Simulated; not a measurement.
# Collinear magnetic orders of 1 ML Co on Ta(110), 1 substrate layers

Does 1 ML Co on Ta(110), 1 substrate layers prefer parallel or opposed moments?

Program: an electronic-structure code. Level of theory: LDA; plane-wave spin-polarised DFT, collinear, PAW, self-consistent single point; PAW set soft_1. Results are calculated unless marked as measured.

### Step 1. The starting structure

The cell holds 2 atoms: 1 Ta and 1 Co. Cell: a = 2.860 Å, b = 2.860 Å, c = 16.111 Å, α = 90.0°, β = 90.0°, γ = 109.5°. pseudomorphic film on a typed substrate lattice, hard-sphere layer spacings, unrelaxed, 14 A of vacuum. Vacuum lies along c.

### Step 2. Run 1 (ferro +)

The first start has every moment pointing the same way.

input.yaml reads:

```yaml
crystal:
  lattice:
    - [1.65128, -2.335263, 0.0]
    - [1.65128, 2.335263, 0.0]
    - [0.0, 0.0, 16.110911]
  atoms:
    - { symbol: Ta, position: [0.0, 0.0, 0.434488] }
    - { symbol: Co, position: [0.5, 0.5, 0.565512], spin: 2.0 }
magnetization:
  spin_polarized: true
kpoints:
  mp_grid: { grid: [14, 14, 1] }
hamiltonian:
  xc: lda
  pseudopotentials: { kind: paw, paw: { folder: soft_1 }, xc_functional: pbe }
scf:
  occupations: { method: fermi_dirac, width: 0.15 }
  lower_state_search: "off"
checkpoint:
  write: ground.run
  compress: false
  write_wavefunctions: false
  write_every: 100000
```

The run is started by

```
$ dft run input.yaml --threads 4 --pin off --max-ram 8192MiB --backend cpu --events-out ev --progress --plain --runs-dir out
```

Numbers of over 12 decimals in the logs are rounded to 6 here.

Log:

```text
band count auto-derived: 21 (N_el = 30.0; filled up to band 15; 20 by the electrons, moments and atoms)
Engine: dft, aarch64-unknown-linux-gnu
Pseudopotentials: kind: paw
Pseudopotential: Ta, paw, valence charge 13, recommended cutoff 420 eV (normal), soft_1/Ta.paw
Pseudopotential: Co, paw, valence charge 17, recommended cutoff 420 eV (normal), soft_1/Co.paw
Functional definition: SPW92
  exchange = slater_x
  correlation = pw_c
Crystal: 2 atoms, lattice volume = 124.253 Å³
Basis set: ecut = 420 eV, 2451 PW (Γ)
Bands: 21, of which v1, the nominal top of the filled ones, is band 15 counted from 1 (14 counted from 0)
Symmetry: 4 space group operations
Space group: Cmm2 (ITA 35), of the structure as read, at distance tolerance 5.0e-5 Å
Magnetic group: BNS 35.165 (UNI 263), of the structure as read, at distance tolerance 5.0e-5 Å
k-points: 57 of 196
Non-local potential: Ta, projectors of the file, l = 0: 3, l = 1: 2, l = 2: 2, l = 3: 1
Non-local potential: Co, projectors of the file, l = 0: 3, l = 1: 2, l = 2: 3, l = 3: 1
PAW form: soft (Blöchl's): semilocal exchange-correlation on the pseudo side does not see the compensation charge
PAW frozen core: Ta, regenerated for the run's functional, and the local potential with it (the file was generated under x = pbe(κ = 0.804, μ = 0.219515), c = pbe(β = 0.066725))
PAW frozen core: Co, regenerated for the run's functional, and the local potential with it (the file was generated under x = pbe(κ = 0.804, μ = 0.219515), c = pbe(β = 0.066725))
PAW one-centre angular grid: Ta, 590 points (default); XC on 64 Gauss nodes
PAW one-centre angular grid: Co, 590 points (default); XC on 64 Gauss nodes
Initial density: superposition of atomic densities (neutral atoms: chi_scale 0, normalization atom)
Starting moments: Σ|m| = 2 μB on 1 of 2 sites
Initial wavefunctions: pseudopotential atomic-orbital guess
Functional: x = slater, c = lda
SCF iter   1: F=—  HF=-14744.953687 eV  |F-HF|=—  |Δ(HF+E_count)|=         —  Δρ=1.20e-1 (↑2.53e-2 ↓1.20e-1)  dr2=4.39e1  dr2_m=3.00e0  M=0.528 μB ∫|m|=0.714 μB  β_m=0.30  ethr=3.10e-3  ⟨swp⟩=7.1  Hψ=12491  notcnv=0
preconditioner: auto → LDOS  [metal: Δε(μ)=0.052 eV  Ē_g=5.580 eV  σ=0.150 eV  W_gap=0.09  n_scr=10 (ndim 8)  ℏωp=12.5 eV  f_vac=0.604  D(μ)=2.25/eV (n_scr^D=8)]
spin=Collinear: LDOS preconditioning applied to the charge; magnetization (m = ρ↑ − ρ↓) channel mixes plain (no charge-response kernel on spin).
SCF iter   2: F=—  HF=-14743.362387 eV  |F-HF|=—  |Δ(HF+E_count)|=    1.59e0  Δρ=6.57e-2 (↑1.82e-2 ↓6.57e-2)  dr2=1.99e1  dr2_m=7.63e-1  M=0.746 μB ∫|m|=0.929 μB  β_m=0.30  ethr=3.10e-3  ⟨swp⟩=2.2  Hψ=4731  notcnv=0
SCF iter   3: F=—  HF=-14742.776347 eV  |F-HF|=—  |Δ(HF+E_count)|=   5.86e-1  Δρ=1.61e-2 (↑8.02e-3 ↓1.61e-2)  dr2=6.34e-1  dr2_m=8.15e-2  M=1.381 μB ∫|m|=1.550 μB  β_m=1.00  ethr=3.10e-3  ⟨swp⟩=3.9  Hψ=4517  notcnv=0  defer=1
SCF iter   4: F=—  HF=-14742.724528 eV  |F-HF|=—  |Δ(HF+E_count)|=   5.18e-2  Δρ=1.99e-2 (↑7.75e-3 ↓1.99e-2)  dr2=1.64e0  dr2_m=5.14e-2  M=1.191 μB ∫|m|=1.409 μB  β_m=0.30  ethr=2.11e-3  ⟨swp⟩=2.6  Hψ=4497  notcnv=0
SCF iter   5: F=—  HF=-14742.734642 eV  |F-HF|=—  |Δ(HF+E_count)|=   1.01e-2  Δρ=1.90e-2 (↑2.93e-3 ↓1.90e-2)  dr2=1.09e0  dr2_m=9.81e-2  M=1.536 μB ∫|m|=1.748 μB  β_m=1.00  ethr=2.11e-3  ⟨swp⟩=2.2  Hψ=3029  notcnv=0
SCF iter   6: F=—  HF=-14742.682214 eV  |F-HF|=—  |Δ(HF+E_count)|=   5.24e-2  Δρ=4.27e-3 (↑4.27e-3 ↓1.85e-3)  dr2=9.13e-2  dr2_m=2.10e-3  M=1.492 μB ∫|m|=1.722 μB  β_m=0.30  ethr=2.11e-3  ⟨swp⟩=1.2  Hψ=2927  notcnv=0
SCF iter   7: F=—  HF=-14742.705506 eV  |F-HF|=—  |Δ(HF+E_count)|=   2.33e-2  Δρ=2.84e-3 (↑2.84e-3 ↓2.33e-3)  dr2=7.45e-2  dr2_m=1.57e-4  M=1.502 μB ∫|m|=1.739 μB  β_m=1.00  ethr=3.04e-4  ⟨swp⟩=1.0  Hψ=2540  notcnv=0
SCF iter   8: F=—  HF=-14742.716378 eV  |F-HF|=—  |Δ(HF+E_count)|=   1.09e-2  Δρ=1.49e-3 (↑9.18e-4 ↓1.49e-3)  dr2=8.97e-4  dr2_m=1.60e-3  M=1.464 μB ∫|m|=1.711 μB  β_m=0.30  ethr=2.48e-4  ⟨swp⟩=1.4  Hψ=2441  notcnv=0
SCF iter   9: F=—  HF=-14742.721247 eV  |F-HF|=—  |Δ(HF+E_count)|=   4.87e-3  Δρ=4.89e-4 (↑4.89e-4 ↓2.80e-4)  dr2=1.12e-3  dr2_m=4.15e-5  M=1.479 μB ∫|m|=1.728 μB  β_m=1.00  ethr=2.99e-6  ⟨swp⟩=2.0  Hψ=4305  notcnv=0
SCF iter  10: F=—  HF=-14742.724079 eV  |F-HF|=—  |Δ(HF+E_count)|=   2.83e-3  Δρ=2.37e-4 (↑1.10e-4 ↓2.37e-4)  dr2=6.27e-5  dr2_m=2.89e-5  M=1.479 μB ∫|m|=1.732 μB  β_m=1.00  ethr=2.99e-6  ⟨swp⟩=1.4  Hψ=3010  notcnv=0
[...]
spin-set hold released at iteration 15 (site moments' squared step at or under half its running peak, from the soft ceiling on): the magnetisation degrees of freedom join the quasi-Newton model from the next iteration; the mixer history was flushed
[...]
SCF iter  23: F=-14742.726989 eV  HF=-14742.726989 eV  |F-HF|=2.95e-9  |Δ(HF+E_count)|=   5.56e-9  Δρ=9.36e-7 (↑3.38e-7 ↓9.36e-7)  dr2=3.16e-9  dr2_m=1.38e-10  M=1.508 μB ∫|m|=1.773 μB  β_m=1.00  ethr=7.32e-12  ⟨swp⟩=1.1  Hψ=6516  notcnv=0
Mixer restart at iter 23: flushing history
SCF iter  24: F=-14742.726984 eV  HF=-14742.726989 eV  |F-HF|=5.32e-6  |Δ(HF+E_count)|=   1.23e-7  Δρ=3.60e-5 (↑8.15e-6 ↓3.60e-5)  dr2=5.55e-6  dr2_m=2.44e-7  M=1.508 μB ∫|m|=1.773 μB  β_m=1.00  ethr=7.32e-12  ⟨swp⟩=3.2  Hψ=5060  notcnv=0  κ⁻¹=1.0e0(r=1)
iter 25 met the thresholds in force, and the SCF goes on: an eigenvalue changes by 6.32 meV, over its tolerance of 1.00 meV (output.eigenvalues, Limitations)
SCF iter  25: F=-14742.726989 eV  HF=-14742.726989 eV  |F-HF|=1.40e-9  |Δ(HF+E_count)|=   1.22e-7  Δρ=4.35e-7 (↑4.03e-7 ↓4.35e-7)  dr2=1.61e-9  dr2_m=3.20e-12  M=1.508 μB ∫|m|=1.773 μB  β_m=1.00  ethr=7.32e-12  ⟨swp⟩=1.0  Hψ=7858  notcnv=0  κ⁻¹=1.1e-4(r=2)
iter 26 met the thresholds in force, and the SCF goes on: an eigenvalue changes by 1.98 meV, over its tolerance of 1.00 meV (output.eigenvalues, Limitations)
SCF iter  26: F=-14742.726989 eV  HF=-14742.726989 eV  |F-HF|=8.73e-11  |Δ(HF+E_count)|=  2.47e-10  Δρ=6.36e-8 (↑6.36e-8 ↓5.24e-8)  dr2=9.27e-11  dr2_m=7.82e-13  M=1.508 μB ∫|m|=1.773 μB  β_m=1.00  ethr=5.35e-12  ⟨swp⟩=1.0  Hψ=6054  notcnv=0  κ⁻¹=3.7e-6(r=3)
iter 27 met the thresholds in force, and the SCF goes on: an eigenvalue changes by 1.58 meV, over its tolerance of 1.00 meV (output.eigenvalues, Limitations)
SCF iter  27: F=-14742.726989 eV  HF=-14742.726989 eV  |F-HF|=1.06e-10  |Δ(HF+E_count)|=  4.04e-10  Δρ=9.31e-8 (↑7.77e-8 ↓9.31e-8)  dr2=1.11e-10  dr2_m=3.86e-13  M=1.508 μB ∫|m|=1.773 μB  β_m=1.00  ethr=1.00e-12  ⟨swp⟩=1.0  Hψ=5885  notcnv=0  κ⁻¹=2.2e-6(r=4)
SCF iter  28: F=-14742.726989 eV  HF=-14742.726989 eV  |F-HF|=7.28e-12  |Δ(HF+E_count)|=  2.55e-11  Δρ=5.45e-8 (↑2.15e-8 ↓5.45e-8)  dr2=9.32e-12  dr2_m=5.01e-13  M=1.508 μB ∫|m|=1.773 μB  ethr=1.00e-12  ⟨swp⟩=1.0  Hψ=5423  notcnv=0
SCF 1 converged in 28 iterations: F = -14742.726989 eV  dr2 = 9.32e-12
  greatest PAW one-centre occupation: 1.003 electrons in one spin orbital (limit 2), on the Co atom at site 1 (counted from 0), in its partial waves of l = 1
SCF converged after 28 iterations
an eigenvalue changed by more than its tolerance at an iteration that met the thresholds in force, so the SCF went on 5 times, its first undamped step at iteration 23: the last check found none over its tolerance
Magnetization: 1.5077 μB (15.7538 up, 14.2462 down)
Absolute magnetization: 1.7742 μB (∫|ρ↑−ρ↓|, with the PAW one-centre terms)
Spin contamination: 0.1486 ħ² per cell (⟨S²⟩ above its minimum at these occupations)
Per-site moments (μB) at R_I (Å): [(-0.010885, 1.105522), (1.549626, 1.105522)]
Free energy (F): -14742.726989 eV
Harris-Foulkes:  -14742.726989 eV  (|F-HF|=7.28e-12)
Internal energy: -14742.447036 eV  (E = F + TS)
E sigma→0 (E₀):  -14742.587012 eV
Entropy (-TS):   -0.279953 eV (-139.976 meV/atom)
Fermi energy:    0.838998 eV
--- Per-component energies (eV) ---
  E_band       = -875.673011
  E_kinetic    = 677.125583
  E_local      = -20284.329936  (includes V_loc(G=0)·N_el)
  E_nonlocal   = 436.041181
  E_hartree    = 9653.491947
  E_xc         = -403.344756
  E_vxc        = -343.663265  (∫ρ·V_xc dr)
  E_paw        = -9568.641742  (= ΣΔE_a)
  E_vpaw       = -667.830204  (= ΣTr[D̂ρ^β])
  E_aug_tail   = 0.000074  (compensation charges beyond the density's cutoff)
  E_ewald      = 4746.533365
  E_core_change = 0.677248  (= ΣΔE_core)
  E_smearing   = -0.279953  (= −TS)
  E_closure    = 0.000000  (closes the sum)
  Σ components = -14742.726989   (vs F -14742.726989, Δ=0.00e0)
```

Wall time 16 s (4 threads of Arm Neoverse V2, shared host); peak memory 0.51 GiB.

Site moment by atom:

| atom | site moment (μB) |
| --- | --- |
| Ta1 | -0.01 |
| Co2 | 1.55 |

The run ends ferromagnetic, with moments up to 1.55 μB.

### Step 3. Run 2 (antiferro q=(1/2,1/2,0) +−)

Wavevectors q are in fractions of the reciprocal vectors of the first cell as typed.

Opposed moments come next; the k mesh has the same density, so that energies compare.

The cell is doubled to 4 atoms to hold this order.

input.yaml, the sections that differ from step 2:

```yaml
crystal:
  lattice:
    - [3.30256, -4.670526, 0.0]
    - [3.30256, 0.0, 0.0]
    - [0.0, 0.0, 16.110911]
  atoms:
    - { symbol: Ta, position: [0.0, 0.0, 0.434488] }
    - { symbol: Ta, position: [0.5, 0.0, 0.434488] }
    - { symbol: Co, position: [0.0, 0.5, 0.565512], spin: 2.0 }
    - { symbol: Co, position: [0.5, 0.5, 0.565512], spin: -2.0 }
kpoints:
  mp_grid: { grid: [7, 14, 1] }
# magnetization, hamiltonian, scf, checkpoint: as in step 2
```

Log:

```text
[...]
Crystal: 4 atoms, lattice volume = 248.506 Å³
Basis set: ecut = 420 eV, 4905 PW (Γ)
Bands: 40, of which v1, the nominal top of the filled ones, is band 30 counted from 1 (29 counted from 0)
Symmetry: 4 space group operations
[...]
k-points: 32 of 98
[...]
Starting moments: Σ|m| = 4 μB on 2 of 4 sites
Starting magnetic order: antiferromagnet; a translation exchanges its spin sublattices: spin-degenerate at every k-point
[...]
SCF iter   1: F=—  HF=-29489.906266 eV  |F-HF|=—  |Δ(HF+E_count)|=         —  Δρ=8.91e-2 (↑8.91e-2 ↓8.91e-2)  dr2=9.27e1  dr2_m=6.43e0  M=0.000 μB ∫|m|=1.311 μB  β_m=0.30  ethr=3.10e-3  ⟨swp⟩=8.3  Hψ=5912  notcnv=0
[...]
SCF iter   7: F=—  HF=-29485.277520 eV  |F-HF|=—  |Δ(HF+E_count)|=   2.00e-2  Δρ=1.76e-3 (↑1.76e-3 ↓1.76e-3)  dr2=1.40e-2  dr2_m=5.66e-3  M=0.000 μB ∫|m|=2.925 μB  β_m=0.30  ethr=6.55e-5  ⟨swp⟩=1.5  Hψ=1415  notcnv=0
[...]
spin-set hold released at iteration 7 (site moments contracting): the magnetisation degrees of freedom join the quasi-Newton model from the next iteration; the mixer history was flushed
SCF iter   8: F=—  HF=-29485.285466 eV  |F-HF|=—  |Δ(HF+E_count)|=   7.95e-3  Δρ=1.19e-3 (↑1.19e-3 ↓1.19e-3)  dr2=8.73e-3  dr2_m=2.54e-3  M=0.000 μB ∫|m|=2.929 μB  β_m=0.65  ethr=2.34e-5  ⟨swp⟩=1.3  Hψ=1323  notcnv=0
[...]
SCF iter  27: F=-29485.293650 eV  HF=-29485.293650 eV  |F-HF|=1.31e-10  |Δ(HF+E_count)|=  4.00e-11  Δρ=1.27e-7 (↑1.27e-7 ↓1.27e-7)  dr2=1.07e-10  dr2_m=4.07e-12  M=0.000 μB ∫|m|=2.952 μB  ethr=1.00e-12  ⟨swp⟩=1.0  Hψ=2693  notcnv=0
SCF 1 converged in 27 iterations: F = -29485.293650 eV  dr2 = 1.07e-10
[...]
SCF converged after 27 iterations
[...]
Magnetization: 0.0000 μB (30.0000 up, 30.0000 down)
Absolute magnetization: 2.9526 μB (∫|ρ↑−ρ↓|, with the PAW one-centre terms)
[...]
Per-site moments (μB) at R_I (Å): [(-0.086704, 1.105522), (0.086704, 1.105522), (1.265864, 1.105522), (-1.265864, 1.105522)]
Free energy (F): -29485.293650 eV
[...]
Internal energy: -29484.599550 eV  (E = F + TS)
E sigma→0 (E₀):  -29484.946600 eV
Entropy (-TS):   -0.694100 eV (-173.525 meV/atom)
Fermi energy:    0.835187 eV
[...]
```

The job ended after 19 s (4 threads; peak memory 0.74 GiB; 70 s of CPU time).

Site moment by atom:

| atom | site moment (μB) |
| --- | --- |
| Ta1 | -0.09 |
| Ta2 | 0.09 |
| Co3 | 1.27 |
| Co4 | -1.27 |

The run ends antiferromagnetic, with moments up to 1.27 μB, 40.1 meV an atom above the first run in free energy.

### Step 4. Run 3 (antiferro q=(0,1/2,0) +−)

The density is converged from the given moments; the state reached depends on that start.

This order needs a doubled cell of 4 atoms.

This run holds the same structure in another cell (a 5.720 → 2.860 Å, b 3.303 → 5.720 Å, γ 54.7 → 109.5°).

input.yaml, the sections that differ from step 3:

```yaml
crystal:
  lattice:
    - [1.65128, -2.335263, 0.0]
    - [3.30256, 4.670526, 0.0]
    - [0.0, 0.0, 16.110911]
  atoms:
    - { symbol: Ta, position: [0.0, 0.0, 0.434488] }
    - { symbol: Ta, position: [0.0, 0.5, 0.434488] }
    - { symbol: Co, position: [0.5, 0.25, 0.565512], spin: 2.0 }
    - { symbol: Co, position: [0.5, 0.75, 0.565512], spin: -2.0 }
kpoints:
  mp_grid: { grid: [14, 7, 1] }
# magnetization, hamiltonian, scf, checkpoint: as in step 3
```

Log:

```text
[...]
Crystal: 4 atoms, lattice volume = 248.506 Å³
Basis set: ecut = 420 eV, 4845 PW (Γ)
Bands: 40, of which v1, the nominal top of the filled ones, is band 30 counted from 1 (29 counted from 0)
Symmetry: 2 space group operations
[...]
k-points: 50 of 98
[...]
Starting moments: Σ|m| = 4 μB on 2 of 4 sites
[...]
Absolute magnetization: 3.2374 μB (∫|ρ↑−ρ↓|, with the PAW one-centre terms)
[...]
Per-site moments (μB) at R_I (Å): [(-1.4777996287246525e-16, 1.105522), (1.5377892539344884e-16, 1.105522), (1.455428, 1.105522), (-1.455428, 1.105522)]
Free energy (F): -29485.357022 eV
[...]
Internal energy: -29484.737612 eV  (E = F + TS)
E sigma→0 (E₀):  -29485.047317 eV
Entropy (-TS):   -0.619410 eV (-154.853 meV/atom)
Fermi energy:    0.843951 eV
[...]
[key lines of the parts left out:]
SCF converged after 26 iterations
Magnetization: 0.0000 μB (30.0000 up, 30.0000 down)
```

Elapsed: 26 s, on 4 threads; peak memory 0.88 GiB; 99 s of CPU time.

Site moment by atom:

| atom | site moment (μB) |
| --- | --- |
| Ta1 | 0.00 |
| Ta2 | 0.00 |
| Co3 | 1.46 |
| Co4 | -1.46 |

The run ends antiferromagnetic, with moments up to 1.46 μB, 24.2 meV an atom above the first run in free energy.

### Step 5. Energies of the orders

Lowest of the starts tried; no proof of the ground state. Ranking, by row:

| typed order | final state | order kept | energy over the lowest (meV an atom) | energy (meV a magnetic atom) | largest moment (μB) | net moment (μB a cell) | atoms |
| --- | --- | --- | --- | --- | --- | --- | --- |
| ferro + | ferromagnetic | yes | 0 | 0 | 1.55 | 1.508 | 2 |
| antiferro q=(0,1/2,0) +- | antiferromagnetic | yes | 24.24 | 48.48 | 1.455 | 0 | 4 |
| antiferro q=(1/2,1/2,0) +- | antiferromagnetic | yes | 40.08 | 80.16 | 1.266 | 0 | 4 |

### Step 6. Check by the couplings

Couplings from a run on the lowest state (constrained moments), for some of the shells:

| pair | distance (Å) | mean J (meV) | range within the shell (meV) |
| --- | --- | --- | --- |
| Co–Co | 2.86 | 11.1 | 0 |
| Co–Co | 3.30 | -1.82 | 0 |
| Co–Co | 4.67 | 1.93 | 0 |
| Co–Co | 5.48 | 1.14 | 0 |
| Co–Co | 5.72 | -0.305 | 0 |

With E = −Σ J e·e over ordered pairs, summed pair by pair out to 6.61 Å, the orders cost (meV a magnetic atom):

| typed order | self-consistent | from the couplings |
| --- | --- | --- |
| ferro + | 0.0 | 0.0 |
| antiferro q=(0,1/2,0) +- | 48.5 | 49.6 |
| antiferro q=(1/2,1/2,0) +- | 80.2 | 98.2 |

### Step 7. What came out

- lowest state found: ferromagnetic (typed ferro +)
- largest site moment in that state: 1.55 μB
- net moment a cell in that state: 1.51 μB
- next state: antiferromagnetic, 48.5 meV a magnetic atom higher

What this shows: Of the runs that finished, the ferromagnetic state from the start «ferro +» lies lowest, with moments up to 1.55 μB, 48 meV a magnetic atom below the next, an antiferromagnetic state. The couplings rank the orders as the self-consistent runs do; the largest miss is 18.0 meV, on an order at 80.2 meV. These are free energies at a smearing of 0.15 eV.

To bear in mind: Only free energies at a smearing of 0.15 eV are compared; with states at the Fermi level the differences shift at zero width. Only the starts of this study were tried, which is no proof of the ground state: further patterns and wavevectors are not in the ranking. The program's own search for lower states was off in the run that this rests on.

[Logs and program files are shortened in this print: banners, set-up blocks, solver, clock and traceback lines can be left out without a mark of their own.]

[Logs are printed without paths, hosts, clocks, repeated set-up lines and the standing remarks that a program may print on its own settings, such as how far it seeks lower states.]

[Hosts, paths, dates, database ids (printed as entryN), source tags and the programs' standing remarks are cut or masked in the printed files.]

[Where a cell is said to come from a database of computed structures, the database is the Materials Project.]
